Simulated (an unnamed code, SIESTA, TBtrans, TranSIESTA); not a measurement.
# Transport through 1 layer of Cu in Al(111), on the host's in-plane sites (relaxed at zero bias, lead layers held), part 4 of 5

Which level of theory is enough for the transmission of 1 layer of Cu in Al(111), on the host's in-plane sites (relaxed at zero bias, lead layers held)? The current runs along the third cell vector; the first and last atoms are layers of the leads.

SIESTA 5.4.2, the unnamed code, TranSIESTA 5.4.2 and TBtrans 5.4.2; PBE, numerical atomic orbitals (DZP), PseudoDojo norm-conserving files converted to PSML; other levels are named step by step (the session's first sound run).

So far, transmission at the Fermi level: step 3 (the same cell by plane waves, PBE) 0.841; step 6 (T(E) at 0 V, case PBE, DZP) 0.821; step 10 (transmission at zero bias, case two zetas on s and p semicore shells) 0.816.

In doubt: a PseudoDojo file used here is known to give poor structures and forces (steps 13, 14), which bears on pressures, cells, forces and phonons.

## 11. Self-consistent junction, 0 V, case functional LDA

This step: LDA, numerical atomic orbitals (DZP), PseudoDojo norm-conserving files converted to PSML; open system by non-equilibrium Green functions (TranSIESTA 5.4.2).

Changed here: functional LDA. The functional moves the levels of the channel against the Fermi level. The electrode was run again at this level first.

File DEV.fdf:

```
SystemLabel DEV
NumberOfAtoms 15
NumberOfSpecies 2
%block ChemicalSpeciesLabel
  1 13 Al
  2 29 Cu
%endblock ChemicalSpeciesLabel
LatticeConstant 1.0 Ang
%block LatticeVectors
  2.856711 0.000000 0.000000
  1.428356 2.473985 0.000000
  0.000000 0.000000 34.360938
%endblock LatticeVectors
AtomicCoordinatesFormat Ang
%block AtomicCoordinatesAndAtomicSpecies
  0.000000 0.000000 1.166248 1
  1.428356 0.824662 3.498743 1
  2.856711 1.649323 5.831238 1
  -0.000000 -0.000000 8.167297 1
  1.428355 0.824662 10.511447 1
  2.856713 1.649324 12.837043 1
  -0.000000 0.000000 14.847733 2
  1.428354 0.824661 16.858775 1
  2.856712 1.649323 19.184645 1
  0.000000 0.000000 21.529053 1
  1.428356 0.824662 23.870846 1
  2.856711 1.649323 26.190202 1
  0.000000 0.000000 28.529700 1
  1.428356 0.824662 30.862196 1
  2.856711 1.649323 33.194691 1
%endblock AtomicCoordinatesAndAtomicSpecies
XC.Functional LDA
XC.Authors PW92
PAO.BasisSize DZP
PAO.EnergyShift 0.01 Ry
PAO.SplitNorm 0.15
Mesh.Cutoff 300 Ry
ElectronicTemperature 300 K
Spin non-polarized
MaxSCFIterations 200
SCF.MustConverge true
SCF.DM.Tolerance 0.002
SCF.H.Tolerance 0.03 eV
TS.SCF.DM.Tolerance 0.0001
TS.SCF.H.Tolerance 2.205e-04 Ry
SCF.Mixer.Method Pulay
SCF.Mixer.Weight 0.05
SCF.Mixer.History 10
WriteMullikenPop 1
%block kgrid.MonkhorstPack
  10 0 0 0.0
  0 10 0 0.0
  0 0 2 0.0
%endblock kgrid.MonkhorstPack
%block TS.Elecs
  Left
  Right
%endblock TS.Elecs
%block TS.Elec.Left
  HS ELEC.TSHS
  DM-init bulk
  chemical-potential Left
  semi-inf-direction -A3
  electrode-position 1
  bulk true
  Eta 0.0001 eV
  Out-of-core true
  tbt.Out-of-core false
%endblock TS.Elec.Left
%block TS.Elec.Right
  HS ELEC.TSHS
  DM-init bulk
  chemical-potential Right
  semi-inf-direction +A3
  electrode-position end -1
  bulk true
  Eta 0.0001 eV
  Out-of-core true
  tbt.Out-of-core false
%endblock TS.Elec.Right
%block TS.ChemPots
  Left
  Right
%endblock TS.ChemPots
%block TS.ChemPot.Left
  mu V/2
  contour.eq
    begin
      C-Left
      T-Left
    end
%endblock TS.ChemPot.Left
%block TS.Contour.C-Left
  part circle
  from -130.0 eV + V/2 to -10 kT + V/2
  points 40
  method g-legendre
%endblock TS.Contour.C-Left
%block TS.Contour.T-Left
  part tail
  from prev to inf
  points 10
  method g-fermi
%endblock TS.Contour.T-Left
%block TS.ChemPot.Right
  mu -V/2
  contour.eq
    begin
      C-Right
      T-Right
    end
%endblock TS.ChemPot.Right
%block TS.Contour.C-Right
  part circle
  from -130.0 eV - V/2 to -10 kT - V/2
  points 40
  method g-legendre
%endblock TS.Contour.C-Right
%block TS.Contour.T-Right
  part tail
  from prev to inf
  points 10
  method g-fermi
%endblock TS.Contour.T-Right
TS.Elecs.Neglect.Principal true
TS.Contours.Eq.Pole 2.5 eV
%block TS.Contours.nEq
  neq
%endblock TS.Contours.nEq
%block TS.Contour.nEq.neq
  part line
  from -|V|/2 - 5 kT to |V|/2 + 5 kT
  delta 0.02 eV
  method mid-rule
%endblock TS.Contour.nEq.neq
Diag.ParallelOverK true
SaveElectrostaticPotential true
DM.UseSaveDM true
SolutionMethod transiesta
TS.Voltage 0 eV
TS.SCF.dQ.Converge false
TS.Contours.nEq.Eta 0.005 eV
```

Run with:

```
$ OMP_NUM_THREADS=1 mpirun -n 4 siesta DEV.fdf > lda.scf0.out
```

The log of the run:

```text
[...]
initatomlists: Number of atoms, orbitals, and projectors:     15   201   270
siesta: k-grid: Number of k-points = 116
ts: Voltage                                         =    0.0000 Volts
Attempting to read DM, EDM from TSDE file... Failed...
Attempting to read DM from file... Failed...
InitMesh: MESH = 30 x 30 x 360 = 324000
[...]
iscf     Eharris(eV)        E_KS(eV)     FreeEng(eV)     dDmax    Ef(eV) dHmax(eV)
[...]
ts-scf:   28    -6253.874993    -6253.851448    -6253.851448  0.000391 -5.004931  0.030072
[...]
ts-scf:   30    -6253.841114    -6253.843323    -6253.843323  0.000059 -5.004931  0.005738
ts-q:    42.045     8.038     0.951     8.038     0.968  0.197E-02
ts-scf:   31    -6253.844422    -6253.843867    -6253.843867  0.000054 -5.004931  0.002100
[...]
SCF Convergence by DM+H criterion
max |DM_out - DM_in|         :     0.0000544388
max |H_out - H_in|      (eV) :     0.0021004158
     Q(TS) - Q(dev)          :     0.0019737309
SCF cycle converged after 31 iterations
Total charge                  [Q]  :     61.00197
Excess charge                [dQ]  :  1.97373E-03
siesta:         Total =   -6053.352101
siesta:         Fermi =      -5.004931
Job completed
```

The open region is not held to a fixed charge; it ends 0.0020 electron over neutrality, which is small. The largest force on an atom between the electrode layers and over 3 Å from them is 0.31 eV/Å.

## 12. Transmission at zero bias, case functional LDA

This step: LDA, numerical atomic orbitals (DZP), PseudoDojo norm-conserving files converted to PSML; open system by non-equilibrium Green functions (TBtrans 5.4.2).

File TBT.fdf:

```
TS.Voltage 0 eV
%block TBT.k
  18 0 0 0.0
  0 18 0 0.0
  0 0 1 0.0
%endblock TBT.k
%block TBT.Contour.line
  from -1.02 eV to 1.02 eV
  delta 0.04 eV
  method mid-rule
%endblock TBT.Contour.line
TBT.T.Bulk true
TBT.DOS.Gf true
TBT.T.Eig 0
TBT.Elecs.Eta 0.0001 eV
%include DEV.fdf
```

Run with:

```
$ OMP_NUM_THREADS=1 mpirun -n 4 tbtrans TBT.fdf > lda.tbt0.out
```

The log of the run:

```text
[set-up: chosen lines alone; mixer, timer, moment and ruler lines and repeats of a warning are left out throughout]
                           *  WELCOME TO TBtrans  *
reinit: Reading from file TBT.fdf
reinit: System Label: DEV
tbt: Number of transport k-points = 164
tbt: Electronic temperature (reference)             =  300.0000 K
tbt: No applied bias
tbt:           >> Electrodes <<
tbt: >> Left
tbt:   Chemical shift                               =    0.000000 eV
tbt:   Electronic temperature                       =  300.000000 K
[...]
Overlap          :  S(37,6368)|@R=2 =   0.00
 Right principal cell is extending out with 384 elements:
    Atom 1 connects with atom 3
    Orbital 11 connects with orbital 37
    Hamiltonian value: |H(11,9826)|@R=-2 =  0.647E-07 eV
    Overlap          :  S(11,9826)|@R=-2 =   0.00
Region (9): [A]-device
  [ 4 -- 12 ]
  [ 1 -- 3 ]
  [ 4 -- 6 ]
  [ 13 -- 15 ]
  [ 9 -- 12 ]
Region (3): [TRI] device region
tbt: Estimated file size of DEV.TBT.nc: 6.519 MB
[...]
Currents (ensure entire Fermi function window):
Left -> Right, V [V] / I [A]:  0.00000     V /  0.00000     A
Left -> Right, V [V] / P [W]:  0.00000     V /  0.00000     W
```

One spin. Transmission against energy, zero at the Fermi level:

energy (eV), transmission and a bar from the least value:
```
   -1.000      0.804 #
   -0.960      0.808 ##
   -0.880      0.811 ##
   -0.840      0.813 ##
   -0.800      0.813 ##
   -0.720      0.806 #
   -0.680      0.805 #
   -0.640      0.803 #
   -0.560      0.801 #
   -0.520      0.798 
   -0.440      0.799 
   -0.400      0.807 #
   -0.360      0.803 #
   -0.320      0.823 ####
   -0.280      0.820 ###
   -0.240      0.807 #
   -0.200      0.827 ####
   -0.120      0.845 #######
   -0.080      0.866 ##########
   -0.040      0.867 ###########
    0.000      0.841 #######
    0.040      0.843 #######
    0.080      0.855 #########
    0.120      0.857 #########
    0.200      0.881 #############
    0.240      0.900 ################
    0.280      0.902 ################
    0.360      0.921 ###################
    0.400      0.931 #####################
    0.440      0.928 ####################
    0.520      0.905 ################
    0.560      0.904 ################
    0.640      0.942 ######################
    0.680      0.960 #########################
    0.720      0.962 #########################
    0.800      0.983 #############################
    0.840      0.986 #############################
    0.880      0.989 #############################
    0.960      0.992 ##############################
    1.000      0.984 #############################
```

The conductance is 0.851 G0, 2.4 % over that of the case PBE, DZP. Per area that is a resistance of 0.00107 Ω µm², or 0.393 fΩ m² once the contact resistance of the lead's 1.343 channels (thermal mean) is taken off.

## 13. Self-consistent junction, 0 V, case basis DZ

This step: PBE, numerical atomic orbitals (DZ), PseudoDojo norm-conserving files converted to PSML; open system by non-equilibrium Green functions (TranSIESTA 5.4.2).

Changed here: basis DZ. A smaller basis is cheaper as a rule and a larger one more complete; the conductance shows what that is worth. The electrode was run again at this level first.

Changes to DEV.fdf since step 11:

```diff
@@ -31,5 +31,5 @@
 %endblock AtomicCoordinatesAndAtomicSpecies
-XC.Functional LDA
-XC.Authors PW92
-PAO.BasisSize DZP
+XC.Functional GGA
+XC.Authors PBE
+PAO.BasisSize DZ
 PAO.EnergyShift 0.01 Ry
```

Run with:

```
$ OMP_NUM_THREADS=1 mpirun -n 4 siesta DEV.fdf > dz.scf0.out
```

The log of the run:

```text
[...]
initatomlists: Number of atoms, orbitals, and projectors:     15   128   270
siesta: k-grid: Number of k-points = 116
ts: Voltage                                         =    0.0000 Volts
Attempting to read DM, EDM from TSDE file... Failed...
Attempting to read DM from file... Failed...
InitMesh: MESH = 30 x 30 x 360 = 324000
[...]
iscf     Eharris(eV)        E_KS(eV)     FreeEng(eV)     dDmax    Ef(eV) dHmax(eV)
[...]
ts-scf:   18    -6243.113217    -6243.114400    -6243.114400  0.000089 -4.396068  0.003393
[...]
ts-scf:   20    -6243.112363    -6243.112646    -6243.112646  0.000039 -4.396068  0.003842
ts-q:    43.219     9.179    -0.217     9.179    -0.181  0.502E-03
ts-scf:   21    -6243.115397    -6243.113995    -6243.113995  0.000054 -4.396068  0.000293
[...]
SCF Convergence by DM+H criterion
max |DM_out - DM_in|         :     0.0000543752
max |H_out - H_in|      (eV) :     0.0002931139
     Q(TS) - Q(dev)          :     0.0005019365
SCF cycle converged after 21 iterations
Total charge                  [Q]  :     61.00050
Excess charge                [dQ]  :  5.01937E-04
siesta:         Total =   -6034.584417
siesta:         Fermi =      -4.396068
Job completed
```

The open region is not held to a fixed charge; it ends 5.0e-4 electron over neutrality, which is small.

## 14. Transmission at zero bias, case basis DZ

This step: PBE, numerical atomic orbitals (DZ), PseudoDojo norm-conserving files converted to PSML; open system by non-equilibrium Green functions (TBtrans 5.4.2).

TBT.fdf is that of step 12.

Run with:

```
$ OMP_NUM_THREADS=1 mpirun -n 4 tbtrans TBT.fdf > dz.tbt0.out
```

The log of the run:

```text
[set-up: chosen lines alone; mixer, timer, moment and ruler lines and repeats of a warning are left out throughout]
                           *  WELCOME TO TBtrans  *
reinit: Reading from file TBT.fdf
reinit: System Label: DEV
tbt: Number of transport k-points = 164
tbt: Electronic temperature (reference)             =  300.0000 K
tbt: No applied bias
tbt:           >> Electrodes <<
tbt: >> Left
tbt:   Chemical shift                               =    0.000000 eV
tbt:   Electronic temperature                       =  300.000000 K
[...]
Overlap          :  S(20,3916)|@R=2 =   0.00
 Right principal cell is extending out with 54 elements:
    Atom 1 connects with atom 3
    Orbital 4 connects with orbital 20
    Hamiltonian value: |H(4,6044)|@R=-2 =  0.399E-07 eV
    Overlap          :  S(4,6044)|@R=-2 =   0.00
Region (9): [A]-device
  [ 4 -- 12 ]
  [ 1 -- 3 ]
  [ 4 -- 6 ]
  [ 13 -- 15 ]
  [ 9 -- 12 ]
Region (4): [TRI] device region
tbt: Estimated file size of DEV.TBT.nc: 4.190 MB
[...]
Currents (ensure entire Fermi function window):
Left -> Right, V [V] / I [A]:  0.00000     V /  0.00000     A
Left -> Right, V [V] / P [W]:  0.00000     V /  0.00000     W
```

One spin. The transmission by energy, zero at the Fermi level:

energy (eV), transmission and a bar from the least value:
```
   -1.000       0.78 
   -0.920       0.79 #
   -0.880       0.79 #
   -0.800       0.79 #
   -0.720       0.79 #
   -0.640       0.80 ##
   -0.600       0.79 #
   -0.520       0.79 #
   -0.440       0.81 ####
   -0.360       0.84 #######
   -0.320       0.86 #########
   -0.240       0.88 ###########
   -0.160       0.86 #########
   -0.120       0.86 #########
   -0.040       0.88 ###########
    0.000       0.89 #############
    0.040       0.88 ###########
    0.120       0.88 ############
    0.160       0.89 #############
    0.240       0.89 #############
    0.320       0.94 ##################
    0.360       0.94 ###################
    0.440       0.95 ####################
    0.520       0.99 #########################
    0.600       1.00 ##########################
    0.640       0.99 #########################
    0.720       0.98 #######################
    0.800       1.01 ##########################
    0.880       1.01 ###########################
    0.920       1.02 ############################
    1.000       1.04 ##############################
```

The conductance is 0.880 G0, 5.9 % over that of the case PBE, DZP. Per area that is a resistance of 0.00104 Ω µm², or 0.363 fΩ m² once the contact resistance of the lead's 1.353 channels (thermal mean) is taken off.

## 15. The ladder of levels

This step: transmission of one junction over levels of basis, functional and code, with cost (SIESTA post-processed).

The levels are set side by side. They share one geometry, unless a row names other leads, so they differ by the settings that each row names.

Times from shared hosts; unsound rungs are left out. Ladder, by row:

```csv
level,program,"T at E_F, sum over listed spins",conductance (G0),r.m.s. of T(E) from the first row,"core-minutes, all zero-bias steps"
plane waves,unnamed code,0.8415,-,0,2.15
"PBE, DZP",TBtrans,0.8212,0.8306,0.01152,-
two zetas on s and p semicore shells,TBtrans,0.8158,0.8249,0.01184,-
functional LDA,TBtrans,0.8411,0.8506,0.02386,-
basis DZ,TBtrans,0.8897,0.8796,0.05159,-
```

1e-10 stands for smaller values and for energies where a level's lead has no channel. The transmission by energy, zero at the Fermi level:

```csv
energy (eV),plane waves,"PBE, DZP",two zetas on s and p semicore shells,functional LDA,basis DZ
-1.000,0.783,0.791,0.787,0.804,0.782
-0.920,0.794,0.795,0.791,0.809,0.789
-0.840,0.798,0.796,0.792,0.813,0.793
-0.760,0.796,0.796,0.791,0.811,0.793
-0.680,0.793,0.791,0.786,0.805,0.794
-0.600,0.788,0.792,0.787,0.800,0.794
-0.520,0.782,0.783,0.778,0.798,0.794
-0.440,0.778,0.785,0.779,0.799,0.815
-0.360,0.785,0.796,0.790,0.803,0.838
-0.280,0.803,0.790,0.785,0.820,0.879
-0.200,0.791,0.783,0.778,0.827,0.867
-0.120,0.823,0.826,0.819,0.845,0.860
-0.040,0.851,0.844,0.838,0.867,0.877
0.000,0.841,0.821,0.816,0.841,0.890
0.040,0.821,0.826,0.820,0.843,0.880
0.120,0.836,0.840,0.834,0.857,0.882
0.200,0.853,0.863,0.858,0.881,0.892
0.280,0.874,0.886,0.880,0.902,0.911
0.360,0.900,0.901,0.899,0.921,0.941
0.400,0.911,0.904,0.897,0.931,0.944
0.440,0.910,0.907,0.900,0.928,0.952
0.520,0.890,0.881,0.875,0.905,0.991
0.600,0.891,0.891,0.885,0.912,1.000
0.680,0.923,0.934,0.928,0.960,0.984
0.720,0.951,0.919,0.913,0.962,0.981
0.760,0.924,0.962,0.958,0.976,0.975
0.840,0.972,0.972,0.968,0.986,1.01
0.920,0.947,0.976,0.972,0.991,1.02
1.000,0.959,0.972,0.969,0.984,1.04
```

(Part 4 of 5 ends here.)

[Logs are printed without paths, hosts, clocks, repeated set-up lines and the standing remarks that a program may print on its own settings, such as how far it seeks lower states.]

[Hosts, paths, dates, database ids (printed as entryN), source tags and the programs' standing remarks are cut or masked in the printed files.]

[The hand estimate by Mott's formula is printed only where it lies within 25 % of the full integral.]
